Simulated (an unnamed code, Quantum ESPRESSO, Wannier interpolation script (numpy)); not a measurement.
# 1 ML Cr on Ir(111), fcc site, 1 substrate layers: anomalous Hall and Nernst conductivities from Wannier functions

Wanted: a Wannier model of 1 ML Cr on Ir(111), fcc site, 1 substrate layers with spin–orbit coupling, checked against the run, and its Hall response.

Main program and level: unnamed code; PBE, plane waves, spinors with spin–orbit coupling; Wannier interpolation.

Report form: the programs' logs are mostly left out.

### 1. The starting structure

The cell holds 2 atoms: 1 Ir and 1 Cr. Its edges and angles: a = 2.709 Å, b = 2.709 Å, c = 16.120 Å, α = 90.0°, β = 90.0°, γ = 120.0°. pseudomorphic film on a typed substrate lattice, hard-sphere layer spacings, unrelaxed, 14 A of vacuum. Vacuum lies along c.

 

### 2. Self-consistent run

Anomalous and spin Hall currents need spin–orbit coupling here, so the states are spinors from the start. The run fixes the density and the energy scale for the windows of the Wannier step. With the coupling on, the direction of the moments lowers the symmetry and decides which components may be finite. A path through the zone is solved too, as a test for the model.

Starting order: parallel moments, majority spin along (0.00, 0.00, 1.00).

File input.yaml:

```yaml
crystal:
  lattice:
    - [2.709068, 0.0, 0.0]
    - [-1.354534, 2.346121, 0.0]
    - [0.0, 0.0, 16.120005]
  atoms:
    - { symbol: Ir, position: [0.0, 0.0, 0.434243] }
    - { symbol: Cr, position: [0.666667, 0.333333, 0.565757], spin: 2.5, spin_axis: [0.0, 0.0, 1.0] }
kpoints:
  mp_grid: { grid: [9, 9, 1] }
  band_path:
    path:
      - [0.0, 0.0, 0.0]
      - [0.5000000566, -7.55e-08, 0.0]
      - [0.3333333711, 0.3333332201, 0.0]
      - [0.0, 0.0, 0.0]
    npoints: 15
scf:
  occupations: { method: fermi_dirac, width: 0.05 }
  n_extra_bands: 23
  max_iter: 120
hamiltonian:
  xc: pbe
  pseudopotentials: { kind: nc_fr }
magnetization:
  noncollinear: true
  spin_orbit: true
basis:
  ecutwfc: 1020.0
output:
  write_bands: true
  eigenvalues: true
checkpoint:
  write: ck
```

Run with:

```sh
dft run input.yaml --threads 2 --pin off --max-ram 6144MiB --backend cpu --events-out ev --progress --plain --runs-dir out
```

Elapsed: 2.5 min, on 2 threads of Arm Neoverse V2, shared host; peak memory 1.3 GiB.

Numbers from this step:

```
Fermi energy  : 2.465 eV
magnetization : 2.592 μB
```

Spin moment about the atom, smooth weight 0.5 Å wide by atom:

| atom | x (μB) | y (μB) | z (μB) | size |
| --- | --- | --- | --- | --- |
| Ir1 | 0.00 | 0.00 | -0.16 | 0.16 |
| Cr2 | 0.00 | 0.00 | 2.32 | 2.32 |

The run ends ferromagnetic, in the typed pattern.

The cutoff lies under the one recommended for these potentials, to save time; total energies need not be converged at it.

### 3. Overlaps and projections

The dense sums are done on a tight-binding model made from this coarse mesh. The frozen window covers the Fermi energy, where the model has to be best; the outer window reaches high to give the trial orbitals states to project on.

Trial orbitals: Ir 6s, Ir 6p, Ir 5d, Cr 4s, Cr 4p and Cr 3d (36 spinor functions). The windows are counted from the Fermi energy of the run before: outer to 38.0 eV above it, frozen to 3.0 eV.

input.yaml, the sections that differ from step 2:

```yaml
kpoints:
  mp_grid: { grid: [9, 9, 1] }
checkpoint:
  read: ck
  post_process_only: true
output:
  wannier:
    kmesh: [6, 6, 1]
    projections:
      - { species: Ir, l: s, shell: 6 }
      - { species: Ir, l: p, shell: 6 }
      - { species: Ir, l: d, shell: 5 }
      - { species: Cr, l: s, shell: 4 }
      - { species: Cr, l: p, shell: 4 }
      - { species: Cr, l: d, shell: 3 }
    seedname: w
    disentanglement:
      window: [-6.14, 40.47]
      frozen_window: [-6.14, 5.47]
      conv_tol: 1.0e-07
      mix: 0.5
    minimise: true
    conv_tol: 1.0e-05
    max_iter: 1500
    write_tb: true
    ahc: { kmesh: [18, 18, 1], sigma_tolerance_s_per_cm: 50.0 }
# crystal, scf, hamiltonian, magnetization, basis: as in step 2
```

Elapsed: 8.5 min, on 2 threads; peak memory 2.7 GiB; 17 min of CPU time.

Read from the output:

* gauge-invariant spread: 28.90 Å²
* total spread: 33.47 Å²
* line searches of the spread: 70
* subspace iterations: 779
* mean miss of frozen states between mesh points: 0.01078 eV

w.ahc.toml

```text
mesh = [18, 18, 1]
sigma_tolerance_s_per_cm = 50.0
# the errors of sigma are of its sum over the zone: they say nothing of the Wannier model that is summed
dis_n_iter = 779
dis_converged = true
minimise_n_iter = 70
minimise_converged = true
minimise_end = "settled"
b_vectors_match_mmn = true
fermi_source = "both-meshes"

[[fermi]]
fermi_ev = 2.4643
sigma_source = "wannier-interpolation"
sigma_s_per_cm = [0.9961, -0.3425, -221.9181]

[fermi.scan]
fermi_ev = 2.4643
bz_sum = "stratified"
sigma_s_per_cm = [0.9961, -0.3425, -221.9181]
sigma_error_s_per_cm = [1.4636, 0.8714, 9.8086]
stratified_sigma_s_per_cm = [0.9961, -0.3425, -221.9181]
stratified_standard_error_s_per_cm = [1.4636, 0.8714, 9.8086]
near_crossing_error_s_per_cm = 13.6410
filled_states_min_max = [12, 18]
cells_refined = 0

[fermi.scan.terms_ang2]
omega_bar = [0.0000, -0.0000, 0.0062]
d_a = [-0.0042, 0.0014, -0.0129]
d_d = [0.0000, 0.0000, 0.9408]
```

### 4. Sums over the zone

Now the model is summed over the zone. Several meshes show the convergence; the finer ones use the symmetry of the state to skip equivalent points.

A script picks the subspace from the projections, lowers the spread by a short descent, and takes spin and orbital operators from the orthonormalised projections. Pairs of states closer than 0.02 eV are damped in the spin and orbital sums (the key broadening serves the optics alone). Meshes are rounded to multiples of the Wannier mesh, and the results are averaged over the point group, which imposes its zeros and equalities. The tops of the windows are set anew from the energies on the Wannier mesh. The cell holds 16.1 Å along the normal, vacuum included. Logs give S/cm of that cell; tables and results give the sheet's conductance, and components with a current or field along the normal have no meaning. The axis is that of the majority spin, which the programs print as a positive magnetization.

File berry.in:

```
seed = w
model = projections
fermi_energy = 2.46510
temperature = 300
threads = 2
electrons = 15
moments = -0.000 -0.000 -0.161  0.000 0.000 2.316
meshes = 54 54 1  114 114 1  168 168 1
reduce_mesh = true
outer_window = -6.14 40.41
frozen_window = -6.14 5.47
subspace_iterations = 15
spread_steps = 150
start = atomic
broadening = 0.05
plane = -0.5 -0.5 -0.0  1 0 0  0 1 0
plane_points = 61
node_window = 0.2
node_mesh = 14
tight_binding_limit = true
bands_file = bands.tsv
path = 0 0 0  0.50000006 -7.55e-08 0  0.33333337 0.33333322 0  0 0 0
check_window = 1.5
```

Run with:

```sh
python berry.py berry.in
```

The job ended after 33 s (2 threads; peak memory 0.6 GiB; 48 s of CPU time).

The model follows the run's bands within 1.5 eV of the Fermi energy to 8.6 meV r.m.s. and 53 meV at worst, inside the 50 and 400 meV that were set as limits.

Wannier model against the run's bands. The electronic bands at the labelled points (eV, zero at the Fermi level of the self-consistent run; # counts the bands kept):

| point | #12 | #13 | #14 | #15 | #16 | #17 | #18 | #19 |
| --- | --- | --- | --- | --- | --- | --- | --- | --- |
| Γ | -1.51 | -1.49 | -0.68 | -0.45 | -0.39 | -0.22 | 0.09 | 0.24 |
| 0.47 of the way | -1.27 | -1.13 | -1.06 | -0.90 | -0.66 | -0.30 | 0.35 | 0.47 |
| M | -0.56 | 0.23 | 0.43 | 0.81 | 0.86 | 1.49 | 1.64 | 1.80 |
| 0.53 of the way | -1.33 | -0.29 | -0.10 | 0.30 | 0.49 | 0.55 | 1.74 | 2.02 |
| K | -1.68 | -0.35 | 0.09 | 0.11 | 0.40 | 0.52 | 1.43 | 1.60 |
| 0.53 of the way | -1.25 | -0.94 | -0.69 | -0.54 | -0.33 | 0.16 | 0.20 | 0.30 |
| Γ | -1.51 | -1.49 | -0.68 | -0.45 | -0.39 | -0.22 | 0.09 | 0.24 |

The same for DFT:

| point | #12 | #13 | #14 | #15 | #16 | #17 | #18 | #19 |
| --- | --- | --- | --- | --- | --- | --- | --- | --- |
| Γ | -1.51 | -1.49 | -0.68 | -0.45 | -0.39 | -0.22 | 0.09 | 0.24 |
| M | -0.56 | 0.23 | 0.43 | 0.81 | 0.86 | 1.49 | 1.64 | 1.80 |
| K | -1.68 | -0.35 | 0.09 | 0.11 | 0.40 | 0.52 | 1.43 | 1.60 |
| Γ | -1.51 | -1.49 | -0.68 | -0.45 | -0.39 | -0.22 | 0.09 | 0.24 |

On the meshes from coarse to fine the Hall conductance at 300 K reads -0.796, -0.844 and -0.842 e²/h. The last step changes it by under 1 %, so at the Fermi energy the sum has settled for this model.

On the meshes from coarse to fine the spin Hall component z:xy at 300 K reads 0.344, 0.358 and 0.356 (hbar/e) e²/h. The last step changes it by under 1 %, so at the Fermi energy the sum has settled for this model.

T = 300 K, mesh [168, 168, 1]. Anomalous Hall conductivity, xy against shift of the Fermi energy, zero at the neutral filling:

| shift of the Fermi energy (eV) | anomalous Hall conductivity, xy (e²/h) |
| --- | --- |
| -1.50 | 0.159 |
| -1.35 | 0.769 |
| -1.20 | 0.47 |
| -1.05 | -1.18 |
| -0.95 | -0.034 |
| -0.80 | -0.041 |
| -0.65 | 0.468 |
| -0.50 | 0.652 |
| -0.35 | 0.972 |
| -0.20 | -1.25 |
| -0.05 | -0.682 |
| 0.00 | -0.842 |
| 0.05 | -0.947 |
| 0.20 | -0.885 |
| 0.35 | -2.06 |
| 0.50 | 0.428 |
| 0.65 | -1.11 |
| 0.80 | -3.62 |
| 0.95 | -1.86 |
| 1.05 | -1.23 |
| 1.20 | -0.7 |
| 1.35 | -0.788 |
| 1.50 | -0.414 |

T = 300 K, mesh [168, 168, 1]. The anomalous Nernst conductivity, xy by shift of the Fermi energy, zero at the neutral filling:

shift of the Fermi energy (eV), anomalous Nernst conductivity, xy (nA/K) and a bar from the least value:
```
    -1.50       1.29 ###############
    -1.35      -4.96 
    -1.20       4.79 ########################
    -1.05      -3.34 ####
    -0.95      -1.04 #########
    -0.80       0.80 ##############
    -0.65      -1.75 ########
    -0.50       0.03 ############
    -0.35       2.29 ##################
    -0.20       0.45 #############
    -0.05       0.73 ##############
     0.00       0.74 ##############
     0.05       0.36 #############
     0.20      -0.47 ###########
     0.35       1.07 ###############
     0.50      -3.86 ###
     0.65       7.44 ##############################
     0.80      -1.81 ########
     0.95      -2.28 ######
     1.05      -1.44 #########
     1.20      -0.41 ###########
     1.35       0.64 ##############
     1.50      -0.92 ##########
```

Bands and moments of 0 K. Anomalous Nernst conductivity, xy against T:

| T (K) | anomalous Nernst conductivity, xy (nA/K) |
| --- | --- |
| 50 | 0.272 |
| 100 | 0.329 |
| 150 | 0.458 |
| 200 | 0.582 |
| 300 | 0.743 |
| 400 | 0.764 |
| 500 | 0.725 |

T = 300 K, mesh [168, 168, 1]. Spin Hall conductivity, z:xy against shift of the Fermi energy, zero at the neutral filling:

| shift of the Fermi energy (eV) | spin Hall conductivity, z:xy ((hbar/e) e²/h) |
| --- | --- |
| -1.50 | -0.462 |
| -1.40 | -0.024 |
| -1.30 | 0.164 |
| -1.20 | 0.341 |
| -1.10 | 0.248 |
| -1.00 | -0.066 |
| -0.90 | 0.091 |
| -0.80 | 0.423 |
| -0.65 | 0.93 |
| -0.55 | 0.82 |
| -0.45 | 0.674 |
| -0.35 | 0.595 |
| -0.25 | 1.05 |
| -0.15 | 0.408 |
| -0.05 | 0.338 |
| 0.00 | 0.356 |
| 0.05 | 0.353 |
| 0.15 | 0.305 |
| 0.25 | 0.047 |
| 0.35 | 0.037 |
| 0.45 | 0.011 |
| 0.55 | 0.033 |
| 0.65 | 0.939 |
| 0.80 | 1.69 |
| 0.90 | 0.926 |
| 1.00 | 0.545 |
| 1.10 | 0.351 |
| 1.20 | 0.205 |
| 1.30 | 0.089 |
| 1.40 | -0.12 |
| 1.50 | -0.515 |

Sign(Ω) log10(1 + |Ω|/Å²), Ω along z of the filled states over k along [1.0, 0.0, 0.0] and k along [0.0, 1.0, 0.0].

Ten even steps from '_' (-1.11) to '@' (1.08), each cell a mean:
```
----%%==##--..____..****++**------::==%%%%%%@@%%##@@==::----
::==%%++++++::..____::++++++**++--::--**####::__==####++::::
----++==------::......------==++----==**######++**######**==
@@**++****####==::....::==####******##@@%%##########**##%%@@
%%####**--++##**==::::::--**##**--++**##%%%%----**####__++%%
@@@@%%##==--++++==--------====++==::++%%@@@@@@====####==++@@
%%@@@@@@**--++**++++++****++++++**==--**@@@@@@@@%%%%####%%%%
@@##%%%%**::==******++++++++++****##++--++%%%%%%##@@******%%
++****##==::++####**++++++++++++****##**==--++****##==----==
::--++**----++**************++************++----**++--::::::
--==**++++****++++************************++++++++**==**----
----##++==####++====++++++++++**++++++++++++==**%%**--**++--
####%%++====**++==--==**++++++****++++++**++--==++++--==++##
==++++--**==--::::::::++**++++++****++++++**--::::::----**++
##==----@@--::......::::--==++**********++==--::::......::++
..==----==--..______..::--====++********++++====::....____..
__++%%++++##==____....::==**++++**######**++++++++--::..____
..++%%------**##::..::--==##%%**++============**%%##----::..
##++++==------++==++####++--++++--::--==++==----++++--==****
++------++====**------==++**++++++**##%%@@%%##****++==****++
##**==--==%%%%##++==--++%%**++**==++**##@@@@@@##**++==##++**
--**##==%%::____..==**==##++--------**@@%%@@@@%%##%%--::----
```
Columns: k along [1.0, 0.0, 0.0] from -0.5 to 0.5; rows upwards: k along [0.0, 1.0, 0.0] from -0.5 to 0.5.

### 5. A second gauge

The Hall conductivity doesn't hang on the choice of functions if both span the same states, so a second set is a check.

File berry.in:

```
seed = w
model = tb_file
fermi_energy = 2.46510
temperature = 300
threads = 2
electrons = 15
moments = -0.000 -0.000 -0.161  0.000 0.000 2.316
meshes = 54 54 1  114 114 1
all_quantities = false
reduce_mesh = true
bands_file = bands.tsv
path = 0 0 0  0.50000006 -7.55e-08 0  0.33333337 0.33333322 0  0 0 0
check_window = 1.5
```

Run with:

```sh
python berry.py berry.in
```

The job ended after 3.8 s (2 threads; peak memory 0.15 GiB).

This step gave:

| Item | Value |
| --- | --- |
| miss along the path near the Fermi energy, r.m.s. | 0.005558 eV |
| total spread | 33.47 Å² |

On the same mesh the Hall value goes from -0.844 to -0.820 e²/h, a change of 2.9 %, so on this mesh it hardly hangs on this choice. The Nernst value goes from 0.75 to 0.63 nA/K.

### 6. A changed input

This run tests a mistake that is easy to make.

berry.in, as its differences from that of step 5:

```diff
@@ -1,3 +1,3 @@
 seed = w
-model = tb_file
+model = projections
 fermi_energy = 2.46510
@@ -8,4 +8,9 @@
 meshes = 54 54 1  114 114 1
-all_quantities = false
 reduce_mesh = true
+outer_window = -6.14 40.41
+subspace_iterations = 15
+spread_steps = 150
+start = atomic
+broadening = 0.05
+frozen_window = -6.14 15.86
 bands_file = bands.tsv
```

Run with:

```sh
python berry.py berry.in
```

Elapsed: 2.3 s, on 2 threads; peak memory 0.6 GiB.

The run ended with an error.

The program's message: “Error: more frozen states than functions at some k-point”

The change that led to it: frozen_window = "-6.14 15.86".

Every frozen state needs a function of its own, and at some k-point this window holds more states than there are functions. The top of the frozen window has to come down.

### 7. Another try

input.yaml, as its differences from that of step 3:

```diff
@@ -24,6 +24,5 @@
   read: ck
-  post_process_only: true
 output:
   wannier:
-    kmesh: [6, 6, 1]
+    kmesh: [2, 2, 1]
     projections:
@@ -40,3 +39,3 @@
       conv_tol: 1.0e-07
-      mix: 0.5
+      mix: 1.0
     minimise: true
```

Run with:

```sh
dft run input.yaml --threads 2 --pin off --max-ram 6144MiB --backend cpu --events-out ev --progress --plain --runs-dir out
```

It took 2.8 min on 2 threads; peak memory 2 GiB.

The run finished. A setting was moved off its sound value on purpose, so it serves as a test and not as the result.

The fault put into the input: a mesh of two points an axis.

Two points an axis resolve hoppings to the nearest cells alone, so the interpolation fails between the points. The mesh has to be finer.

### 8. By hand

The log gives -202.4 S/cm for a cell 16.12 Å high. A sheet's conductance is that value times the height: -202.4 S/cm × 16.12×10⁻⁸ cm = -3.263×10⁻⁵ S. One quantum is e²/h = 3.874×10⁻⁵ S, so the sheet carries -0.842 e²/h, whatever the vacuum.

### 9. Summary of results

* state: ferromagnetic
* anomalous Hall conductivity at 300 K, σ_xy: -0.842 e²/h
* anomalous Nernst conductivity at 300 K, α_xy: 0.743 nA/K
* spin Hall conductivity z:xy (spin:current,field) at 300 K: 0.356 (hbar/e) e²/h
* Wannier functions: 36, miss along the path 8.6 meV r.m.s. near the Fermi energy

At 300 K the intrinsic Hall conductivity of the sheet is -0.842 e²/h. The spin Hall conductivity z:xy is 0.356 (hbar/e) e²/h. Within ±1.0 eV this spin Hall component is largest in size, about 1.8, with the Fermi energy shifted by 0.75 eV; away from zero shift the mesh wasn't checked. Two sets of Wannier functions give Hall values 2.9 % apart on the same mesh. A shift of the Fermi energy by ±0.1 eV moves the largest component between -0.976 and -0.591 e²/h. Leaving out the off-diagonal position elements (the tight-binding limit) moves the Hall vector by 1.8 %. The curvature is concentrated in small spots (up to 200 Å² on the map), which is why the sums need dense meshes. In the results only the spin Hall component with the spin along the moments is given; where spin–orbit splittings are small, it also hangs on the damping of close pairs (0.02 eV here). Only the intrinsic part is computed; wherever there are carriers, scattering adds side-jump and skew parts of either sign. The typed magnetic state was kept; it was not shown to be the lowest, and a real sample may order otherwise. The atoms were not relaxed.

[Logs and program files are shortened in this print: banners, set-up blocks, solver, clock and traceback lines can be left out without a mark of their own.]

[Logs are printed without paths, hosts, clocks, repeated set-up lines and the standing remarks that a program may print on its own settings, such as how far it seeks lower states.]

[Hosts, paths, dates, database ids (printed as entryN), source tags and the programs' standing remarks are cut or masked in the printed files.]

[Where a cell is said to come from a database of computed structures, the database is the Materials Project.]

[Lattice constants of own cells that a recipe calls measured were typed without a cited source.]

[This study's Quantum ESPRESSO runs used version 7.5.]
